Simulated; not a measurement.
# BaS (model cell, started as NiAs type): phonon inputs changed, part 2 of 3

Aim: a phonon run on BaS (model cell, started as NiAs type) at the usual settings, then tests of other inputs against it.

DFT PBEsol, scalar-relativistic, plane waves, PAW; PAW set soft_1.

So far. Step 2 (Linear response at the zone centre): Before it was imposed, the acoustic sum rule was missed by 3.4e-5 eV/Å² and the charge sum rule by 0.0029 e. Small misses are needed for a sound result but don't prove that mesh and cutoff are converged. The lowest optical mode is real, 48.8 cm⁻¹.

The structure was built from a prototype and need not be the compound's stable phase.

## (3) Phonons on a q mesh

Stability and thermal properties need the whole zone. Linear response on a 3×3×2 q mesh gives force constants as far as a supercell of that size would, and the tensors from the zone-centre run are typed in so that the long-range dipole term is interpolated apart.

input.yaml

```yaml
crystal:
  lattice:
    - [4.3758741501, 0.0, 0.0]
    - [-2.187937075, 3.7896181777, 0.0]
    - [0.0, 0.0, 7.6838782313]
  atoms:
    - { symbol: Ba, position: [0.0, 0.0, 0.0] }
    - { symbol: Ba, position: [0.0, 0.0, 0.5] }
    - { symbol: S, position: [0.3333333333, 0.6666666667, 0.25] }
    - { symbol: S, position: [0.6666666667, 0.3333333333, 0.75] }
kpoints:
  mp_grid: { grid: [6, 6, 4] }
hamiltonian:
  xc: pbesol
  pseudopotentials: { kind: paw, paw: { folder: soft_1 }, xc_functional: pbe }
scf:
  occupations: { method: fixed }
output:
  eigenvalues: true
phonons:
  method: dfpt
  qmesh: [3, 3, 2]
  temperatures: { t_max: 1000, t_step: 50 }
  qpath:
    path:
      - [[0.0, 0.0, 0.0], [0.5, 0.0, 0.0], [0.33333333, 0.33333333, 0.0], [0.0, 0.0, 0.0], [0.0, 0.0, 0.5], [0.5, 0.0, 0.5], [0.33333333, 0.33333333, 0.5], [0.0, 0.0, 0.5]]
      - [[0.5, 0.0, 0.5], [0.5, 0.0, 0.0]]
      - [[0.33333333, 0.33333333, 0.5], [0.33333333, 0.33333333, 0.0]]
    npoints: 10
  non_analytic_term:
    high_frequency_dielectric_tensor: [[4.9615, 0.0, 0.0], [0.0, 4.9615, 0.0], [0.0, 0.0, 5.1227]]
    born_effective_charges:
      - { species: Ba, tensor: [[2.605, 0.0, 0.0], [0.0, 2.605, 0.0], [0.0, 0.0, 2.7756]] }
      - { species: Ba, tensor: [[2.605, 0.0, 0.0], [0.0, 2.605, 0.0], [0.0, 0.0, 2.7756]] }
      - { species: S, tensor: [[-2.605, 0.0, 0.0], [0.0, -2.605, 0.0], [0.0, 0.0, -2.7756]] }
      - { species: S, tensor: [[-2.605, 0.0, 0.0], [0.0, -2.605, 0.0], [0.0, 0.0, -2.7756]] }
    source: "zone-centre run at this cell"
```

Command:

```
$ dft run input.yaml --threads 4 --pin off --max-ram 10240MiB --backend cpu --events-out ev --progress --plain --runs-dir out
```

Numbers of over 12 decimals in the logs are rounded to 6 here.

The log of the run:

```text
Warning: phonons: the dynamical matrix that this run interpolates holds no multipole term above the dipole-dipole one, and a site of this crystal is no centre of inversion, so its interpolated transverse optical and acoustic branches and sound speeds can stay off near Gamma, and the density of states and the thermodynamics with them. What a run solves at a wave vector of phonons.qpoints, Gamma apart, where the deck admits one, is free of this, and under fd what a larger phonons.supercell samples
[...]
Crystal: 4 atoms, lattice volume = 127.421 Å³
Basis set: ecut = 420 eV, 2527 PW (Γ), exchange–correlation on 60×60×108 points (8 copies of the dense FFT grid, shifted against one another)
Bands: 20, of which v1, the nominal top of the filled ones, is band 16 counted from 1 (15 counted from 0)
Symmetry: 24 space group operations
k-points: 21 of 144
[...]
SCF iter   1: F=—  HF=-13503.812742 eV  |F-HF|=—  |Δ(HF+E_count)|=         —  Δρ=2.34e-2  dr2=1.19e0  ethr=3.10e-3  ⟨swp⟩=5.1  Hψ=1942  notcnv=0  defer=33
[...]
SCF iter  10: F=-13503.485230 eV  HF=-13503.485230 eV  |F-HF|=7.28e-12  |Δ(HF+E_count)|=  2.18e-11  Δρ=1.73e-8  dr2=4.19e-13  ethr=1.00e-12  ⟨swp⟩=10.2  Hψ=2902  notcnv=0
SCF 1 converged in 10 iterations: F = -13503.485230 eV  dr2 = 4.19e-13
[...]
NSCF: frozen V_eff on 21 k-points
[...]
DFPT response loops at q = (0, 0, 0) (fractional): preconditioner auto → Resta (q_TF=auto, 2.167 Å⁻¹)  ε∞=5.2 (no band partly filled); β = 1.00, the filter's whole step (`scf.mixing.beta` (0.50) is not read by the response loops at its default; to damp them type it under 1.00, their step now; it binds the ground state too); Broyden in place of MSR1
[...]
SCF converged after 10 iterations
Free energy (F): -13503.485230 eV
[...]
Internal energy: -13503.485230 eV  (E = F + TS)
E sigma→0 (E₀):  -13503.485230 eV
Fermi energy:    6.003388 eV
[...]
--- Band table (eV; the first three rows and the last of 21) ---
  k-point 0: bands = [... 12 lower, 5.0407, 5.8522, 6.0034, 6.0034, 8.2769, 9.6652, 10.1046, 10.1046]
  k-point 1: bands = [... 12 lower, 5.1568, 5.4621, 5.8272, 5.8272, 8.7463, 10.1582, 10.3004, 10.3004]
  k-point 2: bands = [... 12 lower, 5.4640, 5.4640, 5.4640, 5.4640, 9.8820, 9.8820, 10.7546, 10.7546]
  k-point 20: bands = [... 12 lower, 5.3021, 5.3021, 5.3322, 5.3322, 10.3088, 10.3088, 11.0724, 11.0724]
--- Phonons (Γ-DFPT): 4 representative perturbations + reference (Σ response iterations 12) ---
  ASR residual: 1.884e-5 → 0.000e0 eV/Å²; symmetrization residual: 1.702e-6 eV/Å²
  ASR residual per site (eV/Å²): 1.28e-5 1.28e-5 1.88e-5 1.88e-5
[...]
--- Phonons (arbitrary-q DFPT): 6 irreducible q on the 3×3×2 mesh ---
  q = [0.0000, 0.0000, 0.0000] (star 1, of the zone-centre solve; hermiticity 5.87e-7, symmetrization 2.89e-11): -0.00 0.00 0.00 48.82 48.82 137.26 137.48 137.48 147.43 158.67 158.67 230.99
  q = [0.0000, 0.0000, -0.5000] (star 1, 4 solved perturbations in 131 linear systems a pass and spin channel, the states on 47 of 144 k-point pairs; hermiticity 3.46e-7, symmetrization 3.99e-10): 39.48 39.48 39.48 39.48 92.29 92.29 148.11 148.11 148.11 148.11 246.96 246.96
[...]
sum rule: each row above includes the acoustic sum rule's correction from the zone centre's row sums; it moved no ω² by more than (0.40 cm⁻¹)²
  mesh force constants: q→R imaginary residual 0.00e0; ASR residual 1.884e-5 → 0.000e0 eV/Å²; symmetrization residual 4.441e-15 eV/Å²
  interpolated dispersion: 94 rows × 12 modes
  density of states and harmonic sums: on the 18×18×8 q-mesh, interpolated from the force constants of a 3×3×2 supercell (with the dipole–dipole term of supplied tensors)
  largest difference from the sums on the solved wave vectors: F 4.25e-2 eV, S 5.68e-5 and C_V 1.42e-5 eV/K
  zero-point energy: 0.093765 eV/cell   skipped modes (ω ≤ 0): 3   left out of the sums: 9.65e-5 of the cell's modes: C_V's classical limit lies that fraction below 3 k_B per atom; for a crystal, a wire or a layer, F and S can be off by more, and a phonons.interpolated_qmesh denser along its periods is the remedy for the sampling
```

Run time: 97 s. Hardware: 4 threads of Arm Neoverse V2, shared host; peak memory 0.89 GiB; 6.2 min of CPU time.

Numbers from this step:

| Item | Value |
| --- | --- |
| sum-rule residual before enforcement | 1.88e-5 eV/Å² |
| lowest frequency on the path | 0 cm⁻¹ |
| highest frequency on the path or at a solved wavevector | 257.7 cm⁻¹ |
| mean frequency | 126 cm⁻¹ |
| Debye temperature (second moment) | 256 K |
| logarithmic mean frequency | 112.1 cm⁻¹ |
| lowest mode on the q mesh (acoustic modes at Γ apart) | 39.48 cm⁻¹ |
| zero-point energy per atom | 23.44 meV |
| heat capacity at 300 K | 24.06 J/(mol atoms K) |
| vibrational entropy at 300 K | 40.88 J/(mol atoms K) |

Frequencies (cm⁻¹) solved at each irreducible wavevector; negative means imaginary. Frequencies by wavevector, by row:

```tsv
q in reciprocal lattice units	star	mode 1	mode 2	mode 3	mode 4	mode 10	mode 11	mode 12
0 0 0	1	0	0	0	48.8	158.7	158.7	231
0 0 -0.5	1	39.5	39.5	39.5	39.5	148.1	247	247
0 0.3333 0	6	46	48.4	59.6	82.8	170.2	189	229.1
0 0.3333 -0.5	6	54.9	54.9	74.8	74.8	162.3	208.5	208.5
0.3333 0.3333 0	2	57.9	78.4	78.4	88.9	178.4	178.4	209.6
0.3333 0.3333 -0.5	2	80.7	80.7	82.6	82.6	178.2	184.9	184.9
```

Symmetry leaves 6 wavevectors to solve. The lowest mode among them, the acoustic zeros apart, lies at q = (0, 0, -0.5) and is real, 39.5 cm⁻¹.

## (4) Test: a smaller cell

The change under test: a smaller cell. A smaller cell should stiffen most modes. Against the base run the input also has a 2×2×2 q mesh, its own field response in place of the typed tensors and a cap on SCF iterations.

input.yaml

```yaml
crystal:
  lattice:
    - [4.1570804426, 0.0, 0.0]
    - [-2.0785402213, 3.6001372689, 0.0]
    - [0.0, 0.0, 7.2996843197]
  atoms:
    - { symbol: Ba, position: [0.0, 0.0, 0.0] }
    - { symbol: Ba, position: [0.0, 0.0, 0.5] }
    - { symbol: S, position: [0.3333333333, 0.6666666667, 0.25] }
    - { symbol: S, position: [0.6666666667, 0.3333333333, 0.75] }
kpoints:
  mp_grid: { grid: [6, 6, 4] }
hamiltonian:
  xc: pbesol
  pseudopotentials: { kind: paw, paw: { folder: soft_1 }, xc_functional: pbe }
scf:
  occupations: { method: fixed }
  max_iter: 70
output:
  eigenvalues: true
phonons:
  method: dfpt
  dielectric: true
  rigid_motions: translations
  qmesh: [2, 2, 2]
  temperatures: { t_max: 1000, t_step: 50 }
  qpath:
    path:
      - [[0.0, 0.0, 0.0], [0.5, 0.0, 0.0], [0.33333333, 0.33333333, 0.0], [0.0, 0.0, 0.0], [0.0, 0.0, 0.5], [0.5, 0.0, 0.5], [0.33333333, 0.33333333, 0.5], [0.0, 0.0, 0.5]]
      - [[0.5, 0.0, 0.5], [0.5, 0.0, 0.0]]
      - [[0.33333333, 0.33333333, 0.5], [0.33333333, 0.33333333, 0.0]]
    npoints: 10
```

The log of the run:

```text
[...]
Crystal: 4 atoms, lattice volume = 109.248 Å³
Basis set: ecut = 420 eV, 2071 PW (Γ), exchange–correlation on 60×60×100 points (8 copies of the dense FFT grid, shifted against one another)
Bands: 20, of which v1, the nominal top of the filled ones, is band 16 counted from 1 (15 counted from 0)
Symmetry: 24 space group operations
k-points: 47 of 144 (irreducible under 2 space group operations, time reversal used)
[...]
SCF iter   1: F=—  HF=-13503.325239 eV  |F-HF|=—  |Δ(HF+E_count)|=         —  Δρ=2.37e-2  dr2=1.03e0  ethr=3.10e-3  ⟨swp⟩=5.6  Hψ=4513  notcnv=0  defer=85
[...]
SCF iter   9: F=-13503.015596 eV  HF=-13503.015596 eV  |F-HF|=1.09e-11  |Δ(HF+E_count)|=  4.00e-11  Δρ=1.48e-7  dr2=3.55e-11  ethr=1.00e-12  ⟨swp⟩=11.2  Hψ=7074  notcnv=0
SCF 1 converged in 9 iterations: F = -13503.015596 eV  dr2 = 3.55e-11
[...]
Bands: 17, of which v1, the nominal top of the filled ones, is band 16 counted from 1 (15 counted from 0)
k-points: 24 of 144 (irreducible under 8 space group operations)
[...]
Eigensolver: Dense (24 Hₖ)
SCF iter   1: F=—  HF=-13503.009976 eV  |F-HF|=—  |Δ(HF+E_count)|=         —  Δρ=7.57e-5  dr2=2.21e-6  ethr=1.00e-1
[...]
SCF iter   3: F=-13503.009979 eV  HF=-13503.009979 eV  |F-HF|=2.38e-9  |Δ(HF+E_count)|=   6.44e-7  Δρ=3.81e-6  dr2=2.02e-8  ethr=1.85e-9
SCF 1 converged in 3 iterations: F = -13503.009979 eV  dr2 = 2.02e-8
[...]
WARN: field response: ε∞ stands inside a basis, on 6×6×4 points; the force constants stand on the 6×6×4 k-mesh, whose period is 13.09 times the interband length at k = (0.0000, -0.5000, 0.0000), direct gap 2.035 eV, under 14: take them and everything formed from them as unconverged, and compare with a denser kpoints.mp_grid
[...]
SCF converged after 9 iterations
Free energy (F): -13503.015596 eV
[...]
Internal energy: -13503.015596 eV  (E = F + TS)
E sigma→0 (E₀):  -13503.015596 eV
Fermi energy:    7.897001 eV
[...]
--- Band table (eV; the first three rows and the last of 47) ---
  k-point 0: bands = [... 12 lower, 6.3854, 7.5359, 7.6276, 7.6276, 9.7060, 11.7586, 11.7586, 11.9520]
  k-point 1: bands = [... 12 lower, 6.5329, 7.0979, 7.3937, 7.3937, 10.2644, 11.9955, 11.9955, 12.3351]
  k-point 2: bands = [... 12 lower, 6.9242, 6.9242, 6.9242, 6.9242, 11.6158, 11.6158, 12.5732, 12.5732]
  k-point 46: bands = [... 12 lower, 6.5347, 6.7241, 7.1852, 7.5444, 10.7520, 11.8939, 12.3894, 13.6335]
[...]
ASR residual: 1.402e-4 → 0.000e0 eV/Å²; symmetrization residual: 4.965e-6 eV/Å²
  ASR residual per site (eV/Å²): 7.69e-5 7.69e-5 1.40e-4 1.40e-4
[...]
ε∞ (high-frequency dielectric tensor):
        5.566435    -0.000000     0.000000
       -0.000000     5.566435    -0.000000
        0.000000    -0.000000     5.670530
  ε⁰ (static dielectric tensor: ions relaxed, cell fixed):
       12.623492     0.000000     0.000000
        0.000000    12.623492     0.000000
        0.000000     0.000000    12.416282
  ε⁰ − ε∞ (ionic part):
        7.057057     0.000000     0.000000
        0.000000     7.057057     0.000000
        0.000000     0.000000     6.745752
[...]
Born effective charges Z* (e; rows j = field, columns β = displacement):
    site 0:
         2.72627    0.00000   -0.00000
         0.00000    2.72627    0.00000
        -0.00000    0.00000    2.86112
    site 1:
         2.72627   -0.00000    0.00000
        -0.00000    2.72627   -0.00000
         0.00000   -0.00000    2.86112
    site 2:
        -2.72627   -0.00000   -0.00000
         0.00000   -2.72627   -0.00000
        -0.00000    0.00000   -2.86112
    site 3:
        -2.72627    0.00000   -0.00000
         0.00000   -2.72627   -0.00000
        -0.00000    0.00000   -2.86112
  Z* charge neutrality: 8.568e-3 e pre-enforcement
  solved inside a basis spanned on kpoints, on 6×6×4 k-points, its susceptibility summed on 12×12×6: ε∞ is read to err by 1.8e-2, Z* by 2.5e-2 e (field_mesh: kpoints solves on kpoints); Z* is corrected for what the basis lacks
  optical modes at Γ without the LO–TO term, one row a degenerate level:
      ω (cm⁻¹)  modes    IR ((D/Å)²/amu)
         71.28      2             0.0000
        151.95      1             0.0000
        191.05      2            26.3889
        205.08      1            14.5320
        211.18      2             0.0000
        272.97      1             0.0000
  optical modes at Γ + LO–TO along q̂ = [1.0000, 0.0000, 0.0000]:
      ω (cm⁻¹)  modes    IR ((D/Å)²/amu)
         71.28      2             0.0000
        151.95      1             0.0000
        191.05      1            13.1945
        205.08      1            14.5320
        211.18      2             0.0000
        272.97      1             0.0000
        287.71      1            13.1945
  optical modes at Γ + LO–TO along q̂ = [0.0000, 1.0000, 0.0000]:
      ω (cm⁻¹)  modes    IR ((D/Å)²/amu)
         71.28      2             0.0000
        151.95      1             0.0000
        191.05      1            13.1945
        205.08      1            14.5320
        211.18      2             0.0000
        272.97      1             0.0000
        287.71      1            13.1945
  optical modes at Γ + LO–TO along q̂ = [0.0000, 0.0000, 1.0000]:
      ω (cm⁻¹)  modes    IR ((D/Å)²/amu)
         71.28      2             0.0000
        151.95      1             0.0000
        191.05      2            26.3889
        211.18      2             0.0000
        272.97      1             0.0000
        303.46      1            14.5320
--- Phonons (arbitrary-q DFPT): 4 irreducible q on the 2×2×2 mesh ---
[...]
interpolated dispersion: 94 rows × 12 modes
[...]
```

Wall time 73 s (4 threads); peak memory 0.8 GiB; 4.6 min of CPU time.

The run finished. A setting was moved off its sound value on purpose, so it serves as a test and not as the result.

The fault put into the input: a cell 5 % too short on each side.

(Continued in part 3 of 3.)

[Logs are printed without paths, hosts, clocks, repeated set-up lines and the standing remarks that a program may print on its own settings, such as how far it seeks lower states.]

[Hosts, paths, dates, database ids (printed as entryN), source tags and the programs' standing remarks are cut or masked in the printed files.]
